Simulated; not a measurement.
# Stack of H-SiSi-H chair under honeycomb SnS, unshifted in a perpendicular field

What dipole does a perpendicular field induce in the stack of H-SiSi-H chair under honeycomb SnS, unshifted, and does the gap follow? A positive field points along +c.

Calculated with an electronic-structure code; plane-wave DFT, PBEsol-D3(BJ), built-in PAW.

### 1. Starting point

The cell holds 6 atoms: 2 H, 2 Si, 1 S and 1 Sn. Cell: a = 3.707 Å, b = 3.706 Å, c = 25.690 Å, α = 90.0°, β = 90.0°, γ = 120.0°. Regions: layer 1: H-SiSi-H chair, 4 atoms (2 H and 2 Si); layer 2: honeycomb SnS, 2 atoms (1 S and 1 Sn). Vacuum lies along c.

### 2. Relaxing the slab

The starting cell is a guess, so the in-plane lattice and the atoms are relaxed first, with the slab cut off from its images along the normal. The program lengthens the vector along the normal by itself, so c and the volume that it reports differ from the typed ones.

input.yaml

```yaml
crystal:
  lattice:
    - [3.7065, 0.0, 0.0]
    - [-1.85325, 3.2099231591, 0.0]
    - [0.0, 0.0, 25.69]
  atoms:
    - { symbol: H, position: [0.6666666667, 0.3333333333, 0.350330868] }
    - { symbol: Si, position: [0.6666666667, 0.3333333333, 0.4056052939] }
    - { symbol: Si, position: [0.3333333333, 0.6666666667, 0.4344102764] }
    - { symbol: H, position: [0.3333333333, 0.6666666667, 0.4896847022] }
    - { symbol: S, position: [0.6666666667, 0.3333333333, 0.59283768] }
    - { symbol: Sn, position: [0.3333333333, 0.6666666667, 0.649669132] }
  periodic: [true, true, false]
kpoints:
  mp_grid: { grid: [12, 12, 1] }
hamiltonian:
  xc: pbesol
  dispersion: d3bj
scf:
  occupations: { method: fermi_dirac, width: 0.05 }
  convergence: { dr2_threshold: 1.0e-09 }
relax:
  f_tol: 0.004
  max_steps: 90
  cell: {}
output:
  write_potential: true
  write_density: true
  volumetric_format: npy
```

On the command line:

```bash
$ dft run input.yaml --threads 2 --pin off --max-ram 3072MiB --backend cpu --events-out ev --progress --plain --runs-dir out
```

Numbers of over 12 decimals in the logs are rounded to 6 here.

The program printed:

```text
Warning: crystal.periodic: the lattice vector that does not repeat stood 0.000° off the slab's normal, 25.690 Å along it as the deck builds it. The run solves the slab on a vector along the normal, 39.180 Å long, with every atom where it was (on the deck's vector they left 18.00 Å outside them, and the widest stretch free of ions among them is 2.65 Å). A fractional position that the run reports is one of the run's ce [...]
Warning: relax.cell: scf.convergence.dr2_threshold = 1e-9 eV is looser than the 1.91732433507e-10 eV advised for a relaxation that steers and ends on the stress (1e-10 eV for each atom of the cell: 6, times the square of relax.cell.stress_2d_tol = 0.05 N/m over 17.7 Å (the atoms' height at the walk's start and 5 Å past either face), 2.826e-2 GPa, over a crystal's default 0.05). What an SCF threshold leaves in a stress goes as its square root, and in the free energy as the threshold itself, and one threshold admits the most on a small cell: [figures from the program's tests cut] Set scf.convergence.dr2_threshold to 1.91732433507e-10 eV or tighter. [rest of the remark cut]
crystal.periodic: the lattice vector that does not repeat stood 0.000° off the slab's normal, 25.690 Å along it as the deck builds it. The run solves the slab on a vector along the normal, 39.180 Å long, with every atom where it was (on the deck's vector they left 18.00 Å outside them, and the widest stretch free of ions among them is 2.65 Å). A fractional position that the run reports is one of the run's cell, which [...]
Engine: dft, x86_64-unknown-linux-gnu
Pseudopotentials: kind: paw
Pseudopotential: H, paw, valence charge 1, recommended cutoff 420 eV (normal), H.paw
Pseudopotential: Si, paw, valence charge 4, recommended cutoff 420 eV (normal), Si.paw
Pseudopotential: S, paw, valence charge 6, recommended cutoff 420 eV (normal), S.paw
Pseudopotential: Sn, paw, valence charge 14, recommended cutoff 420 eV (normal), Sn.paw
Functional definition: PBEsol
  exchange = pbesol_x
  correlation = pbesol_c
Crystal: 6 atoms, lattice volume = 466.147 Å³
Basis set: ecut = 420 eV, 9143 PW (Γ), exchange–correlation on 50×50×540 points (8 copies of the dense FFT grid, shifted against one another)
Bands: 21, of which v1, the nominal top of the filled ones, is band 15 counted from 1 (14 counted from 0)
Symmetry: 6 space group operations
Space group: P3m1 (ITA 156), of the structure as read, at distance tolerance 7.8e-5 Å
k-points: 19 of 144 (time reversal used)
Non-local potential: H, projectors of the file, l = 0: 2, l = 1: 1
Non-local potential: Si, projectors of the file, l = 0: 2, l = 1: 2, l = 2: 2
Non-local potential: S, projectors of the file, l = 0: 2, l = 1: 2, l = 2: 2
Non-local potential: Sn, projectors of the file, l = 0: 2, l = 1: 2, l = 2: 2, l = 3: 2
PAW form: soft (Blöchl's): semilocal exchange-correlation on the pseudo side does not see the compensation charge
PAW frozen core: Si, regenerated for the run's functional, and the local potential with it (the file was generated under x = pbe(κ = 0.804, μ = 0.219515), c = pbe(β = 0.066725))
PAW frozen core: S, regenerated for the run's functional, and the local potential with it (the file was generated under x = pbe(κ = 0.804, μ = 0.219515), c = pbe(β = 0.066725))
PAW frozen core: Sn, regenerated for the run's functional, and the local potential with it (the file was generated under x = pbe(κ = 0.804, μ = 0.219515), c = pbe(β = 0.066725))
PAW one-centre angular grid: H, 110 points (default); XC on 64 Gauss nodes
PAW one-centre angular grid: Si, 110 points (default); XC on 64 Gauss nodes
PAW one-centre angular grid: S, 110 points (default); XC on 64 Gauss nodes
PAW one-centre angular grid: Sn, 590 points (default); XC on 64 Gauss nodes
Initial density: superposition of atomic densities (neutral atoms: chi_scale 0, normalization atom), corrected by the library's trained network
Initial wavefunctions: pseudopotential atomic-orbital guess
Functional: x = pbesol(κ = 0.804, μ = 0.123457), c = pbesol(β = 0.046)
SCF iter   1: F=—  HF=-8109.768395 eV  |F-HF|=—  |Δ(HF+E_count)|=         —  Δρ=2.83e-3  dr2=1.22e-1  ethr=1.77e-3  ⟨swp⟩=13.3  Hψ=3594  notcnv=0  defer=1
preconditioner: auto → Resta (q_TF=auto, 1.727 Å⁻¹)  ε∞=1.8  [insulator: Δε(μ)=1.098 eV  Ē_g=8.724 eV  σ=0.050 eV  W_gap=1.00  n_scr=20 (ndim 8)  ℏωp=7.7 eV  f_vac=0.715  D(μ)=0.00/eV (n_scr^D=0)  ε∞_Penn≈1.8  vacuum switching on, ρ_ref=5.5e-3 e/Å³]
SCF iter   2: F=—  HF=-8109.762331 eV  |F-HF|=—  |Δ(HF+E_count)|=   6.06e-3  Δρ=1.97e-3  dr2=1.39e-1  ethr=4.07e-4  ⟨swp⟩=3.9  Hψ=896  notcnv=0  defer=21
SCF iter   3: F=—  HF=-8109.744203 eV  |F-HF|=—  |Δ(HF+E_count)|=   1.81e-2  Δρ=8.21e-4  dr2=6.25e-3  ethr=4.07e-4  ⟨swp⟩=3.2  Hψ=579  notcnv=0  defer=22
SCF iter   4: F=—  HF=-8109.743504 eV  |F-HF|=—  |Δ(HF+E_count)|=   6.99e-4  Δρ=2.98e-4  dr2=1.45e-3  ethr=2.08e-5  ⟨swp⟩=3.7  Hψ=1060  notcnv=0  defer=20
SCF iter   5: F=—  HF=-8109.743404 eV  |F-HF|=—  |Δ(HF+E_count)|=   1.00e-4  Δρ=1.54e-4  dr2=2.18e-4  ethr=4.83e-6  ⟨swp⟩=2.4  Hψ=476  notcnv=0  defer=20
SCF iter   6: F=—  HF=-8109.743449 eV  |F-HF|=—  |Δ(HF+E_count)|=   4.58e-5  Δρ=6.97e-5  dr2=5.55e-5  ethr=7.25e-7  ⟨swp⟩=3.1  Hψ=748  notcnv=0  defer=20
SCF iter   7: F=—  HF=-8109.743496 eV  |F-HF|=—  |Δ(HF+E_count)|=   4.70e-5  Δρ=2.20e-5  dr2=3.56e-6  ethr=1.85e-7  ⟨swp⟩=2.9  Hψ=749  notcnv=0  defer=20
SCF iter   8: F=—  HF=-8109.743501 eV  |F-HF|=—  |Δ(HF+E_count)|=   4.27e-6  Δρ=4.03e-6  dr2=1.25e-7  ethr=1.19e-8  ⟨swp⟩=2.9  Hψ=755  notcnv=0  defer=20
SCF iter   9: F=—  HF=-8109.743508 eV  |F-HF|=—  |Δ(HF+E_count)|=   7.78e-6  Δρ=7.86e-7  dr2=7.21e-9  ethr=4.18e-10  ⟨swp⟩=2.8  Hψ=696  notcnv=0  defer=20
SCF iter  10: F=-8109.743508 eV  HF=-8109.743508 eV  |F-HF|=1.06e-10  |Δ(HF+E_count)|=   2.31e-9  Δρ=2.31e-7  dr2=5.30e-10  ethr=3.33e-12  ⟨swp⟩=11.5  Hψ=3026  notcnv=0
SCF 1 converged in 10 iterations: F = -8109.743508 eV  dr2 = 5.30e-10
  greatest PAW one-centre occupation: 0.992 electrons in one spin orbital (limit 2), on the Sn atom at site 5 (counted from 0), in its partial waves of l = 2
relax step   1: F+E_penalty+E_count = -8109.74350843 eV  Δ(F+E_penalty+E_count) = +0.000e0 eV  max|allowed force component| = 1.673e0 eV/Å  Δτ_max = 0.0000 Å  P = +2.727 N/m  Ω = 466.147 Å³  fix = [c, alpha, beta]  reactions: c +0.000 N/m  (10 SCF iters, accepted)
Crystal: 6 atoms, lattice volume = 474.361 Å³
Basis set: ecut = 420 eV, 9323 PW (Γ), exchange–correlation on 50×50×540 points (8 copies of the dense FFT grid, shifted against one another)
[...]
relax step   4: F+E_penalty+E_count = -8109.96206147 eV  Δ(F+E_penalty+E_count) = -7.104e-4 eV  max|allowed force component| = 1.465e-1 eV/Å  Δτ_max = 0.1773 Å  P = +0.220 N/m  Ω = 485.930 Å³  energy of the carried Pulay correction = -1.781e-3 eV  fix = [c, alpha, beta]  reactions: c +0.000 N/m  (11 SCF iters, accepted)
[...]
relax step   5: F+E_penalty+E_count = -8109.96581593 eV  Δ(F+E_penalty+E_count) = -3.754e-3 eV  max|allowed force component| = 6.931e-2 eV/Å  Δτ_max = 0.1104 Å  P = +0.042 N/m  Ω = 486.497 Å³  energy of the carried Pulay correction = -1.831e-3 eV  fix = [c, alpha, beta]  reactions: c +0.000 N/m  (11 SCF iters, accepted)
[...]
relax step   6: F+E_penalty+E_count = -8109.96643758 eV  Δ(F+E_penalty+E_count) = -6.217e-4 eV  max|allowed force component| = 2.855e-2 eV/Å  Δτ_max = 0.0250 Å  P = +0.020 N/m  Ω = 485.432 Å³  energy of the carried Pulay correction = -1.737e-3 eV  fix = [c, alpha, beta]  reactions: c +0.000 N/m  (9 SCF iters, accepted)
[...]
relax step   7: F+E_penalty+E_count = -8109.96647381 eV  Δ(F+E_penalty+E_count) = -3.622e-5 eV  max|allowed force component| = 1.449e-3 eV/Å  Δτ_max = 0.0061 Å  P = +0.006 N/m  Ω = 486.061 Å³  energy of the carried Pulay correction = -1.793e-3 eV  fix = [c, alpha, beta]  reactions: c +0.000 N/m  (8 SCF iters, accepted)
Basis set: ecut = 420 eV, 9503 PW (Γ), exchange–correlation on 54×54×540 points (8 copies of the dense FFT grid, shifted against one another)
Initial wavefunctions: pseudopotential atomic-orbital guess (no wavefunctions were taken with the density)
iter 1 solved again at ethr=2.89e-6 eV; its pass at ethr=3.10e-3 eV (dr2=8.68e-4 eV) is discarded
SCF iter   1: F=—  HF=-8109.967373 eV  |F-HF|=—  |Δ(HF+E_count)|=         —  Δρ=6.01e-5  dr2=9.59e-7  ethr=2.89e-6  ⟨swp⟩=4.1  Hψ=4764  notcnv=0
eigensolver tolerance schedule: the retry pair's looser diagonalisation over-reported the residual by 904.28 of it (diagonalisation noise at 5.45 of the residual, at the tolerance the schedule requests for it); recorded, not acted on — ethr = c·dr2/N_el stays at c = 1.0e-1
preconditioner: auto → Resta (q_TF=auto, 1.715 Å⁻¹)  ε∞=1.8  [insulator: Δε(μ)=0.632 eV  Ē_g=8.549 eV  σ=0.050 eV  W_gap=1.00  n_scr=20 (ndim 8)  ℏωp=7.5 eV  f_vac=0.730  D(μ)=0.00/eV (n_scr^D=0)  ε∞_Penn≈1.8  vacuum switching on, ρ_ref=5.3e-3 e/Å³]
SCF iter   2: F=—  HF=-8109.968105 eV  |F-HF|=—  |Δ(HF+E_count)|=   7.32e-4  Δρ=3.02e-5  dr2=2.68e-7  ethr=3.20e-9  ⟨swp⟩=4.1  Hψ=1180  notcnv=0
SCF iter   3: F=—  HF=-8109.968443 eV  |F-HF|=—  |Δ(HF+E_count)|=   3.38e-4  Δρ=7.20e-6  dr2=1.76e-7  ethr=8.93e-10  ⟨swp⟩=3.5  Hψ=909  notcnv=0
SCF iter   4: F=—  HF=-8109.968476 eV  |F-HF|=—  |Δ(HF+E_count)|=   3.25e-5  Δρ=2.78e-6  dr2=8.79e-8  ethr=5.87e-10  ⟨swp⟩=2.8  Hψ=673  notcnv=0
SCF iter   5: F=—  HF=-8109.968482 eV  |F-HF|=—  |Δ(HF+E_count)|=   5.80e-6  Δρ=8.18e-7  dr2=2.97e-9  ethr=2.93e-10  ⟨swp⟩=1.9  Hψ=432  notcnv=0
SCF iter   6: F=-8109.968483 eV  HF=-8109.968483 eV  |F-HF|=7.16e-8  |Δ(HF+E_count)|=   9.63e-7  Δρ=2.32e-7  dr2=3.83e-10  ethr=3.33e-12  ⟨swp⟩=17.9  Hψ=3674  notcnv=0
SCF 8 converged in 6 iterations: F = -8109.968483 eV  dr2 = 3.83e-10
relax step   8: F+E_penalty+E_count = -8109.96848259 eV  Δ(F+E_penalty+E_count) = -2.009e-3 eV  max|allowed force component| = 9.413e-4 eV/Å  Δτ_max = 0.0000 Å  P = +0.022 N/m  Ω = 486.061 Å³  fix = [c, alpha, beta]  reactions: c +0.000 N/m  stress off target by 2.16e-2 N/m on what of the cell is left free  SCF on the basis re-selected at this cell (its energy is not comparable with the rows above)  (6 SCF iters)
basis re-selected at this cell: Δ(F+E_penalty+E_count) = -2.009e-3 eV, ΔP = +0.016 N/m vs the last step (what re-selecting the basis moved, of the pressure what is left beyond the Pulay correction that the steps carried, after the strain that the cell walked since its last selection, with what the two solves' SCF thresholds leave and, on support functions, any second-order correction that the steps lacked; it is no measure of the basis error at this ecutwfc). The dense FFT grid was sized anew with the basis: this SCF ran on 27×27×270 points, the steps before it on 25×25×270, so part of this shift can come from that change (see relax.cell in the input reference). [rest of the remark cut]
WARN: The output density's exchange-correlation potential varies sharply where the density is thin. Do not read a vacuum level from v_tot or v_xc, or from such a field of the output density. On a cell that repeats whose density bears no net charge and no dipole along the vacuum's axis use v_es (v_loc + v_h of the components); under efield.dipole_correction with no amplitude use v_es + v_field, which holds any externa [...]
SCF converged after 6 iterations
Free energy (F): -8109.968483 eV
Harris-Foulkes:  -8109.968483 eV  (|F-HF|=7.16e-8)
Internal energy: -8109.968408 eV  (E = F + TS)
E sigma→0 (E₀):  -8109.968445 eV
Entropy (-TS):   -0.000075 eV (-0.012 meV/atom)
Fermi energy:    -4.176604 eV
--- Per-component energies (eV) ---
  E_band       = -459.556391
  E_kinetic    = 399.021652
  E_local      = -47837.121855  (includes V_loc(G=0)·N_el)
  E_nonlocal   = 54.075402
  E_hartree    = 23793.414488
  E_xc         = -601.159029
  E_vxc        = -298.964073  (∫ρ·V_xc dr)
  E_paw        = -5646.768638  (= ΣΔE_a)
  E_vpaw       = -363.396410  (= ΣTr[D̂ρ^β])
  E_aug_tail   = -0.002327  (compensation charges beyond the density's cutoff)
  E_ewald      = 21728.918018
  E_disp       = -0.756030  (pairwise vdW)
  E_core_change = 0.409910  (= ΣΔE_core)
  E_smearing   = -0.000075  (= −TS)
  E_closure    = 0.000000  (closes the sum)
  Σ components = -8109.968483   (vs F -8109.968483, Δ=0.00e0)
--- Forces (eV/Å), atoms counted from 1 ---
  atom   1  H     -0.00000000    -0.00000000     0.00040198
  atom   2  Si     0.00000000     0.00000000    -0.00063703
  atom   3  Si     0.00000000    -0.00000000     0.00013284
  atom   4  H      0.00000000     0.00000000     0.00093959
  atom   5  S     -0.00000000    -0.00000000    -0.00032228
  atom   6  Sn     0.00000000    -0.00000000    -0.00052564
  max |Σ_I F_I| component: 1.05e-5 eV/Å
--- 2D stress c σ (N/m, compression-positive) ---
        0.021555      -0.000000      -0.000000
        0.000000       0.021555      -0.000000
       -0.000000      -0.000000       0.000000
  P = ½ c Tr σ = 0.0216 N/m
--- Band table (eV; the first three rows and the last of 19) ---
  k-point 0: bands = [... 11 lower, -6.7330, -5.8338, -4.4644, -4.4644, -3.5238, -2.0085, -0.8684, -0.8684, ... 2 higher]
  k-point 1: bands = [... 11 lower, -6.8196, -5.8636, -5.0946, -4.6345, -3.2113, -1.6374, -1.2016, -0.7890, ... 2 higher]
  k-point 2: bands = [... 11 lower, -7.0399, -6.3637, -5.7994, -5.0137, -2.8701, -1.7153, -1.5700, -0.6455, ... 2 higher]
  k-point 18: bands = [... 11 lower, -8.1656, -7.8886, -7.5656, -6.2795, -3.6096, -1.9428, -0.8485, -0.5289, ... 2 higher]
  the weakly bound empty levels are not read free of the cell's end (no_gap_told)
--- Relaxed structure (7 steps of the walk, 7 accepted, 1 SCFs on fresh bases) ---
  F+E_penalty+E_count = -8109.96848259 eV   max|allowed force component| = 9.413e-4 eV/Å   (the final SCF, on the basis selected at the relaxed cell)
  cell:  # Å, volume = 486.0613 Å³
    - [3.784844, 2.8993105860115163e-18, 0]
    - [-1.892422, 3.277771, 0]
    - [0, 0, 39.18000000432]
  atoms:
    - { symbol: H, position: [0.666667, 0.333333, 0.233004] }
    - { symbol: Si, position: [0.666667, 0.333333, 0.271391] }
    - { symbol: Si, position: [0.333333, 0.666667, 0.290564] }
    - { symbol: H, position: [0.333333, 0.666667, 0.328909] }
    - { symbol: S, position: [0.666667, 0.333333, 0.378056] }
    - { symbol: Sn, position: [0.333333, 0.666667, 0.414360] }
```

It took 7.3 min on 2 threads of AMD EPYC 7R43, shared host; peak memory 0.78 GiB.

Step by step:

| step | energy less that of the first step (eV) | largest force component (eV/Å) | volume (Å³) |
| --- | --- | --- | --- |
| 1 | 0.0000 | 1.6734 | 466.15 |
| 2 | -0.1758 | 0.5819 | 474.36 |
| 3 | -0.2178 | 0.2020 | 481.51 |
| 4 | -0.2186 | 0.1465 | 485.93 |
| 5 | -0.2223 | 0.0693 | 486.50 |
| 6 | -0.2229 | 0.0286 | 485.43 |
| 7 | -0.2230 | 0.0014 | 486.06 |
| 8* | -0.2250 | 0.0009 | 486.06 |

Relaxation steps marked * repeat the geometry before them on a plane-wave basis chosen anew for their cell, so energy and pressure can jump there.

Forces are held to the 6 operations that the run works with; a distortion that breaks them can't arise in this run.

```csv
cell as run,before,after,change
a (Å),3.707,3.785,+2.1 %
b (Å),3.706,3.785,+2.1 %
```

The atoms that moved most (Å, along periodic axes as changes of fractional coordinates times the final cell, across vacuum about the mean position):

```
atom     dx     dy      dz  length
 Sn6  0.000  0.000  -0.455   0.455
  S5  0.000  0.000  -0.418   0.418
  H4  0.000  0.000   0.307   0.307
 Si3  0.000  0.000   0.224   0.224
 Si2  0.000  0.000   0.213   0.213
  H1  0.000  0.000   0.129   0.129
```

The relaxed structure:

```xyz
6
Lattice="3.7848 0.0000 0.0000 -1.8924 3.2778 0.0000 0.0000 0.0000 39.1800" Properties=species:S:1:pos:R:3
H     1.8924    1.0926    9.1291
Si    1.8924    1.0926   10.6331
Si    0.0000    2.1852   11.3843
H     0.0000    2.1852   12.8866
S     1.8924    1.0926   14.8122
Sn    0.0000    2.1852   16.2346
```

The lattice constant a goes from 3.707 to 3.785 Å.

(Continued in part 2 of 4.)

[Logs are printed without paths, hosts, clocks, repeated set-up lines and the standing remarks that a program may print on its own settings, such as how far it seeks lower states.]

[Hosts, paths, dates, database ids (printed as entryN), source tags and the programs' standing remarks are cut or masked in the printed files.]

[Maps of the electrostatic potential energy from the program leave out the sawtooth potential of an applied field or a dipole correction, so their vacuum need not be flat; planar profiles and work functions include it.]
